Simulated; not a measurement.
# 1T-SnSSe monolayer in a perpendicular field, part 2 of 2

Wanted: the out-of-plane response of the 1T-SnSSe monolayer. A positive field points along +c.

Plane-wave DFT, PBE-D3(BJ), built-in PAW (set soft_1); PAW set soft_1.

So far. Step 2 (Relaxing the slab): The lattice constant a goes from 3.785 to 3.745 Å.

### Step 3. Atoms held, field 0

A sawtooth potential applies the field, turning back in the middle of the vacuum. With the dipole correction the typed value is the field outside the slab. The induced dipole is small, so the SCF threshold is tight.

The cell differs from the one that the last finished run ended in (c 35.048 → 21.084 Å).

Input file input.yaml:

```yaml
crystal:
  lattice:
    - [3.7452109176, 0.0, 0.0]
    - [-1.8726054588, 3.2434477972, 0.0]
    - [0.0, 0.0, 21.0838492875]
  atoms:
    - { symbol: Se, position: [0.6666666667, 0.3333333333, 0.426867024] }
    - { symbol: Sn, position: [0.0, 0.0, 0.5037321524] }
    - { symbol: S, position: [0.3333333333, 0.6666666667, 0.573132976] }
kpoints:
  mp_grid: { grid: [12, 12, 1] }
  band_path:
    path: [[0, 0, 0], [0.5, 0, 0], [0.33333333, 0.33333333, 0], [0, 0, 0]]
    npoints: 16
hamiltonian:
  xc: pbe
  dispersion: d3bj
  pseudopotentials: { kind: paw, paw: { folder: soft_1 } }
scf:
  occupations: { method: fermi_dirac, width: 0.02585 }
  convergence: { dr2_threshold: 1.0e-10 }
efield:
  axis: 3
  dipole_correction: true
  ramp_position: 0.97
  ramp_width: 0.06
  amplitude: 0
output:
  dos: { projected: true, e_range: [-6, 5] }
  write_potential: true
  write_density: true
  volumetric_format: npy
  elf: true
```

Launch:

```bash
$ dft run input.yaml --threads 2 --pin off --max-ram 3072MiB --backend cpu --events-out ev --progress --plain --runs-dir out
```

Numbers of over 12 decimals in the logs are rounded to 6 here.

The log of the run:

```text
[...]
Crystal: 3 atoms, lattice volume = 256.114 Å³
Basis set: ecut = 420 eV, 5015 PW (Γ)
Bands: 22, of which v1, the nominal top of the filled ones, is band 18 counted from 1 (17 counted from 0)
Symmetry: 6 space group operations
[...]
k-points: 19 of 144 (time reversal used)
[...]
SCF iter   1: F=—  HF=-12397.602771 eV  |F-HF|=—  |Δ(HF+E_count)|=         —  Δρ=1.90e-2  dr2=1.50e0  ethr=3.10e-3  p=0.000 e·Å  D=7.08e-7 V/Å  ΔV_dip=-0.00 eV  dr2_dipole=1.15e-2  V_vac-E_F(+/−)=6.13/6.13 eV  ⟨swp⟩=10.5  Hψ=2594  notcnv=0
efield: sawtooth ramp at fractional position 0.9700 (set: `efield.ramp_position`, or a place that a band, a saddle search or an elastic batch's reference lends), width 0.0600; the density the first Hamiltonian is built on has a dipole p = 0.000 e·Å; the dipole correction subtracts the counter field D = 7.08e-7 V/Å, which shifts the + side's vacuum level by -0.00 eV against the − side's; the planar-averaged density in the ramp window peaks in size at 7.3e-6 e/Å³
[...]
SCF iter   2: F=—  HF=-12397.253037 eV  |F-HF|=—  |Δ(HF+E_count)|=   3.50e-1  Δρ=8.86e-3  dr2=4.17e-1  ethr=3.10e-3  p=-0.060 e·Å  D=-4.22e-2 V/Å  ΔV_dip=0.89 eV  dr2_dipole=5.74e-2  V_vac-E_F(+/−)=6.55/5.66 eV  ⟨swp⟩=3.0  Hψ=848  notcnv=0
[...]
SCF iter  12: F=-12397.198601 eV  HF=-12397.198601 eV  |F-HF|=1.82e-11  |Δ(HF+E_count)|=  1.35e-10  Δρ=6.95e-8  dr2=4.11e-11  ethr=1.00e-12  p=-0.023 e·Å  D=-1.59e-2 V/Å  ΔV_dip=0.34 eV  dr2_dipole=7.51e-12  V_vac-E_F(+/−)=5.84/5.51 eV  ⟨swp⟩=2.9  Hψ=876  notcnv=0
SCF 1 converged in 12 iterations: F = -12397.198601 eV  dr2 = 4.11e-11
[...]
NSCF: frozen V_eff on 49 k-points
efield: sawtooth ramp at fractional position 0.9700 (kept from the solve that this one continues, or follows in the run), width 0.0600; the density the first Hamiltonian is built on has a dipole p = -0.023 e·Å; the dipole correction subtracts the counter field D = -1.59e-2 V/Å, which shifts the + side's vacuum level by +0.34 eV against the − side's; the planar-averaged density in the ramp window peaks in size at 7.3e-6 e/Å³
WARN: The output density's exchange-correlation potential varies sharply where the density is thin. Do not read a vacuum level from v_tot or v_xc, or from such a field of the output density. On a cell that repeats whose density bears no net charge and no dipole along the vacuum's axis use v_es (v_loc + v_h of the components); under efield.dipole_correction with no amplitude use v_es + v_field, which holds any externa [...]
SCF converged after 12 iterations
Free energy (F): -12397.198601 eV
[...]
Internal energy: -12397.198601 eV  (E = F + TS)
E sigma→0 (E₀):  -12397.198601 eV
Fermi energy:    -1.855665 eV
Dipole field:    D = -0.015914 V/Å  (p = -0.022524 e·Å, saw-weighted, corrected)
Work function:   Φ+ = 5.8414 eV   Φ− = 5.5058 eV
Levels:          The Fermi level and band energies are counted from a zero that moves with the ramp; work functions are not
[...]
--- Band table (eV; the first three rows and the last of 19) ---
  k-point 0: bands = [... 14 lower, -3.2626, -3.2626, -2.3289, -2.3289, -0.5980, 0.9929, 2.5028, 2.5028]
  k-point 1: bands = [... 14 lower, -3.5221, -3.4144, -2.7820, -2.3424, -0.2614, 1.4219, 2.3368, 2.6684]
  k-point 2: bands = [... 14 lower, -3.7652, -3.6355, -3.3930, -2.4103, 0.0045, 1.7320, 2.7696, 3.0567]
  k-point 18: bands = [... 14 lower, -6.0076, -5.7324, -3.3768, -3.2269, -0.3472, 3.0618, 3.1686, 4.4256]
```

It took 13 s on 2 threads of Arm Neoverse V1, shared host; peak memory 0.5 GiB; 25 s of CPU time.

In the SCF lines HF is the Harris–Foulkes energy and dr2 the Hartree energy of the density residual, in eV; the loop may stop once dr2 is under the threshold and the program's other checks hold. Hψ counts applications of the Hamiltonian.

This step gave:

```yaml
dipole_along_the_normal: -0.02252 e·Å
gap_along_the_path: 0.9296 eV
smallest_direct_gap_along_the_path: 1.381 eV
step_between_the_vacuum_levels: 0.3355 eV
ionisation_energy_upper_face: 6.315 eV
electron_affinity_upper_face: 5.385 eV
ionisation_energy_lower_face: 5.979 eV
gap_the_smaller_of_path_and_mesh: 0.9296 eV
```

Running mean over a fixed 2.8 Å (it still follows the layers) of the planar mean; the ramp of the sawtooth is left out. Table of electron's electrostatic potential energy less the Fermi level by z:

```tsv
z (Å)	electron's electrostatic potential energy less the Fermi level (eV)
3.0	5.51
3.5	5.51
4.0	5.51
4.5	5.51
5.0	5.50
5.5	5.50
6.0	5.46
6.5	5.31
7.0	4.68
7.5	3.50
8.0	2.18
8.5	0.481
9.0	-1.49
9.5	-3.18
10.0	-4.31
10.5	-5.11
11.0	-5.51
11.5	-4.71
12.0	-2.92
12.5	-0.898
13.0	1.20
13.5	3.27
14.0	4.97
14.5	5.66
15.0	5.80
15.5	5.83
16.0	5.84
16.5	5.84
17.0	5.84
17.5	5.84
18.0	5.84
```

The density of states has structure finer than the step of the table below, so its rows give means over 0.2 eV, whole bins alone (the curve runs from -6 to 2.44 eV). Peaks (eV: height): -4.51: 3.50, -2.88: 6.43, -1.31: 17.0, -1.26: 6.33, -1.07: 4.70, 1.50: 6.32, 1.86: 6.98.

Table of density of states by energy, zero at the Fermi level of the run, which the smearing sets inside the gap; means over each step:

```tsv
energy (eV)	density of states (states/eV a cell)
-5.2	0
-5.0	0.642
-4.8	1.52
-4.6	2.17
-4.4	1.40
-4.2	1.11
-4.0	1.30
-3.8	1.44
-3.6	1.69
-3.4	1.88
-3.2	2.15
-3.0	3.27
-2.8	3.40
-2.6	1.77
-2.4	1.45
-2.2	1.15
-2.0	1.18
-1.8	1.98
-1.6	3.95
-1.4	6.53
-1.2	3.84
-1.0	4.00
-0.8	1.96
-0.6	1.19
-0.4	0.163
-0.2	0
0.0	0
0.2	0
0.4	0.0267
0.6	0.571
0.8	0.800
1.0	0.929
1.2	1.13
1.4	2.19
1.6	2.24
1.8	2.20
2.0	0.0400
2.2	0
```

Projected DOS per atom over height of the atomic layer and energy from the Fermi level. Layers: Se Sn S from below.

Ten even steps from '_' (0.00 states/eV) to '@' (2.38 states/eV), each cell a mean:
```
______
......
::--::
......
__..__
______
______
..____
**__::
@@__%%
%%__##
..__::
....::
--::++
--::==
::::--
....::
......
::::::
______
______
______
```
Columns: height of the atomic layer (Å) from 9 to 12.1 (not evenly spaced); rows upwards: energy from the Fermi level (eV) from -5.96 to 2.41.

The electronic bands at the labelled points (eV, zero at the Fermi level of the run, which the smearing sets inside the gap):

```tsv
point	band 15	band 16	band 17	band 18	band 19	band 20	band 21	band 22
Γ	-1.41	-1.41	-0.47	-0.47	1.26	2.85	4.36	4.36
halfway	-2.46	-2.30	-1.43	-0.67	1.51	3.79	5.15	5.28
M	-2.93	-2.86	-1.31	-0.92	0.46	3.74	5.11	5.32
halfway	-3.75	-3.11	-1.48	-1.27	1.21	4.74	5.01	5.44
K	-4.15	-3.88	-1.52	-1.37	1.51	4.92	5.02	6.28
halfway	-3.42	-2.08	-1.53	-1.07	1.82	4.45	4.72	5.33
Γ	-1.41	-1.41	-0.47	-0.47	1.26	2.85	4.36	4.36
```

The electronic bands as a text plot (rows in eV, shown from -7.7 to 4.4 only):

```
    4.1 |++++++                +++                     ++++++++++
    3.6 |    ++++++++++++++++++                           +++
    3.1 | +++                                                +++
    2.6 |+                                                      +
    2.1 |      +                                      ++++++
    1.6 |  ++++ ++++                 +++++++++++++++++      +++
    1.1 |++         ++++         ++++                          ++
    0.6 |               +++++++++
    0.1 |
   -0.4 |**********                                         *****
   -0.9 |  **      **************              ****************
   -1.4 |**************************************     *************
   -1.9 |********                            ************ *******
   -2.4 |    **  *****                           ***     ***
   -2.9 |      **    ***************           **      ***
   -3.4 |        **             *** ***     ***    ****
   -3.9 |          **              ********* *********
   -4.4 |            ***             **************
   -4.9 |               *************
   -5.4 |
   -5.9 |********                                        ********
   -6.4 |        ****                               *****
   -6.9 |            ****                       ****
   -7.4 |                ***********************
         Γ                   M           K                      Γ
```

Electrostatic potential energy in the ca plane at fractional y = 0.000, with atoms of Sn within 0.2 Å of it. With pseudopotentials it is smooth inside the atoms' cores, unlike the true potential.

Values in eV, 6 rows by 16 columns, each cell a mean:
```
  4   4   4   4   4   4   3  -2 -17 -17  -1   3   4   4   4   4
  4   4   4   4   4   4   2  -1 -10 -10   0   3   4   4   4   4
  4   4   4   4   4   3   1  -4  -1  -1  -2   2   4   4   4   4
  4   4   4   4   4   3   1  -3  -2  -2  -1   3   4   4   4   4
  4   4   4   4   4   4   2  -1 -16 -15   0   3   4   4   4   4
  4   4   4   4   4   4   3  -3 -13 -14  -2   3   4   4   4   4
```
Columns run along c (16.0 Å, from fractional 0.09 to 0.84 of the cell; values clipped at the 3rd and 97th percentile), rows up along a (3.7 Å). Atoms in or near the plane, at fractional coordinates: Sn at (0.50, 0.00).

Valence density in the ca plane at fractional y = 0.000, with atoms of Sn within 0.2 Å of it. It is the smooth field of the valence electrons, not physical close to the nuclei.

Values in units of 1e0 e/Å³, 6 rows by 16 columns, each cell a mean:
```
0.0 0.0 0.0 0.0 0.0 0.1 0.8 5.5 0.7 0.0 0.0 0.0 0.0 0.0 0.0 0.0
0.0 0.0 0.0 0.0 0.0 0.1 0.3 0.5 0.3 0.1 0.0 0.0 0.0 0.0 0.0 0.0
0.0 0.0 0.0 0.0 0.0 0.3 0.3 0.1 0.3 0.2 0.0 0.0 0.0 0.0 0.0 0.0
0.0 0.0 0.0 0.0 0.0 0.2 0.3 0.2 0.3 0.2 0.0 0.0 0.0 0.0 0.0 0.0
0.0 0.0 0.0 0.0 0.0 0.1 0.3 1.2 0.3 0.1 0.0 0.0 0.0 0.0 0.0 0.0
0.0 0.0 0.0 0.0 0.0 0.1 1.0 7.8 0.9 0.0 0.0 0.0 0.0 0.0 0.0 0.0
```
Columns run along c (16.0 Å, from fractional 0.16 to 0.92 of the cell), rows up along a (3.7 Å). Atoms in or near the plane, at fractional coordinates: Sn at (0.50, 0.00).

ELF in the ca plane at fractional y = 0.000, with atoms of Sn within 0.2 Å of it. It is the smooth field of the valence electrons, not physical close to the nuclei.

Ten even steps from '0' (0.00) to '9' (0.74), each cell a mean:
```
00000000000000000001233000232100000000000000
00000000000000000112343212333210000000000000
00000000000000012456764333456653200000000000
00000000000000125799986323589987420000000000
00000000000000136999986312589998631000000000
00000000000000136899986323589997521000000000
00000000000000014678875333478775310000000000
00000000000000001234554323344431000000000000
00000000000000000001233101232100000000000000
00000000000000000000232000132100000000000000
```
Columns run along c (16.0 Å, from fractional 0.09 to 0.84 of the cell), rows up along a (3.7 Å). Atoms in or near the plane, at fractional coordinates: Sn at (0.50, 0.00).

The gap is 0.93 eV, with the valence edge 6.31 eV and the conduction edge 5.38 eV under the upper vacuum level.

### Step 4. Atoms held, field 0.1 V/Å

Changes to input.yaml since step 3:

```diff
@@ -24,7 +24,6 @@
   dipole_correction: true
-  ramp_position: 0.97
-  ramp_width: 0.06
-  amplitude: 0
+  ramp_position: 0.9407
+  ramp_width: 0.1115
+  amplitude: 0.1
 output:
-  dos: { projected: true, e_range: [-6, 5] }
   write_potential: true
@@ -32,2 +31 @@
   volumetric_format: npy
-  elf: true
```

The log of the run:

```text
[...]
Crystal: 3 atoms, lattice volume = 256.114 Å³
Basis set: ecut = 420 eV, 5015 PW (Γ)
Bands: 22, of which v1, the nominal top of the filled ones, is band 18 counted from 1 (17 counted from 0)
Symmetry: 6 space group operations
[...]
k-points: 19 of 144 (time reversal used)
[...]
--- Band table (eV; the first three rows and the last of 19) ---
  k-point 0: bands = [... 14 lower, -3.2538, -3.2538, -2.3352, -2.3352, -0.5981, 0.9907, 2.5044, 2.5044]
  k-point 1: bands = [... 14 lower, -3.5204, -3.4068, -2.7869, -2.3475, -0.2611, 1.4197, 2.3298, 2.6700]
  k-point 2: bands = [... 14 lower, -3.7593, -3.6368, -3.3927, -2.4137, 0.0054, 1.7277, 2.7532, 3.0582]
  k-point 18: bands = [... 14 lower, -6.0071, -5.7313, -3.3705, -3.2322, -0.3469, 3.0571, 3.1703, 4.4215]
[key lines of the parts left out:]
SCF converged after 12 iterations
Free energy (F): -12397.198044 eV
Fermi energy:    -1.857995 eV
Dipole field:    D = 0.008035 V/Å  (p = 0.011372 e·Å, saw-weighted, corrected)
```

The job ended after 12 s (2 threads; peak memory 0.46 GiB).

The dipole is 0.0114 e·Å, 0.0339 e·Å from its value without field, and the gap 0.937 eV.

### Step 5. Single point, field -0.1 V/Å

Changes to input.yaml since step 4:

```diff
@@ -26,3 +26,3 @@
   ramp_width: 0.1115
-  amplitude: 0.1
+  amplitude: -0.1
 output:
```

The log of the run:

```text
[...]
Crystal: 3 atoms, lattice volume = 256.114 Å³
Basis set: ecut = 420 eV, 5015 PW (Γ)
Bands: 22, of which v1, the nominal top of the filled ones, is band 18 counted from 1 (17 counted from 0)
Symmetry: 6 space group operations
[...]
k-points: 19 of 144 (time reversal used)
[...]
--- Band table (eV; the first three rows and the last of 19) ---
  k-point 0: bands = [... 14 lower, -3.2699, -3.2699, -2.3211, -2.3211, -0.5968, 0.9965, 2.5027, 2.5027]
  k-point 1: bands = [... 14 lower, -3.5222, -3.4205, -2.7754, -2.3358, -0.2606, 1.4254, 2.3400, 2.6684]
  k-point 2: bands = [... 14 lower, -3.7698, -3.6331, -3.3915, -2.4053, 0.0049, 1.7356, 2.7770, 3.0568]
  k-point 18: bands = [... 14 lower, -6.0066, -5.7320, -3.3816, -3.2200, -0.3460, 3.0675, 3.1678, 4.4307]
[key lines of the parts left out:]
SCF converged after 12 iterations
Free energy (F): -12397.202547 eV
Fermi energy:    -1.851829 eV
Dipole field:    D = -0.039854 V/Å  (p = -0.056408 e·Å, saw-weighted, corrected)
```

It took 12 s on 2 threads; peak memory 0.46 GiB.

The dipole is -0.0564 e·Å, -0.0339 e·Å from its value without field, and the gap 0.923 eV.

### Step 6. Response, atoms held

This step: plane-wave DFT, PBE-D3(BJ), built-in PAW (set soft_1); response to a field along the normal, atoms held; PAW set soft_1.

The dipoles give the slope, and the difference of two potentials shows where the field is screened.

Numbers from this step:

| Item | Value |
| --- | --- |
| equivalent conductor thickness p/(ε₀AE) | 5.048 Å |
| distance between the outer atoms | 3.084 Å |

Table of dipole of the cell by applied field:

```tsv
applied field (V/Å)	dipole of the cell (e·Å)
-0.1000	-0.0564
0.0000	-0.0225
0.1000	0.0114
```

Local field over the applied field, running mean. From the potentials at -0.1 and 0.1 V/Å; running mean over 2.5 Å. The local field over applied field by z:

```tsv
z (Å)	local field over applied field
4.5	0.999
5.0	0.996
5.5	0.988
6.0	0.966
6.5	0.911
7.0	0.803
7.5	0.644
8.0	0.465
8.5	0.288
9.0	0.150
9.5	0.0810
10.0	0.0590
10.5	0.0520
11.0	0.0679
11.5	0.104
12.0	0.178
12.5	0.311
13.0	0.486
13.5	0.662
14.0	0.816
14.5	0.921
15.0	0.970
15.5	0.990
16.0	0.997
16.5	0.999
```

Electrons, planar mean, per unit field. Induced electron density against z:

```tsv
z (Å)	induced electron density (e/Å³ per V/Å)
4.10	1.8e-6
4.39	3.7e-6
4.83	1.1e-5
5.12	2.2e-5
5.56	6.0e-5
5.86	1.1e-4
6.15	2.2e-4
6.59	5.3e-4
6.88	9.2e-4
7.17	0.00154
7.61	0.00285
7.91	0.00352
8.35	0.00265
8.64	0.00145
8.93	0.00105
9.37	6.9e-4
9.66	-1.7e-4
9.96	-0.00112
10.40	-5.0e-4
10.69	1.4e-4
11.13	9.2e-4
11.42	4.5e-4
11.71	-6.6e-4
12.15	-0.00117
12.45	-0.00182
12.74	-0.00306
13.18	-0.00334
13.47	-0.00249
13.91	-0.00123
14.20	-7.1e-4
14.50	-3.9e-4
14.93	-1.5e-4
15.23	-7.8e-5
15.52	-3.9e-5
15.96	-1.4e-5
16.25	-6.6e-6
16.69	-2.2e-6
16.98	-1.0e-6
```

The smaller of the gaps on the path and on the k-mesh, counted as 0 under 0.03 eV. The gap by applied field:

```tsv
applied field (V/Å)	gap (eV)
-0.1000	0.922
0.0000	0.930
0.1000	0.937
```

By hand: between -0.1 and 0.1 V/Å the dipole changes by 0.06778 e·Å, a slope of 0.3389 e·Å²/V. A perfect conductor of thickness t has p = ε₀AEt, so t = 180.95 × 0.3389 / 12.147 = 5.05 Å (e/ε₀ = 180.95 V·Å, A in Å²).

The induced dipole is that of a conductor 5.05 Å thick.

### Step 7. Results

| Item | Value |
| --- | --- |
| gap without field | 0.930 eV |
| ionisation energy, upper face | 6.31 eV |
| electron affinity, upper face | 5.38 eV |
| step between the vacuum levels | 0.336 eV |
| equivalent conductor thickness, atoms held | 5.05 Å |

In words: The induced dipole equals that of a perfect conductor 5.05 Å thick, while the outer atoms lie 3.08 Å apart; an out-of-plane ε follows only once a thickness t is chosen, by 1 − 1/ε = 5.05 Å / t. The two faces differ: the vacuum level above lies 0.34 eV higher than the one below. The gap stays within 0.01 eV of 0.93 eV over the fields run, up to 0.1 V/Å in size. Semilocal functionals give gaps that are too small, and excitons are not included. Spin-orbit coupling is left out, which matters for the bands of elements this heavy.

[Logs are printed without paths, hosts, clocks, repeated set-up lines and the standing remarks that a program may print on its own settings, such as how far it seeks lower states.]

[Hosts, paths, dates, database ids (printed as entryN), source tags and the programs' standing remarks are cut or masked in the printed files.]

[Maps of the electrostatic potential energy from the program leave out the sawtooth potential of an applied field or a dipole correction, so their vacuum need not be flat; planar profiles and work functions include it.]

[The density of states shown here was stored with 400 of the rows of the run's finer table, so its peaks can read low, often by over a quarter, or be missed, and its means over a window can be off by a tenth or more.]
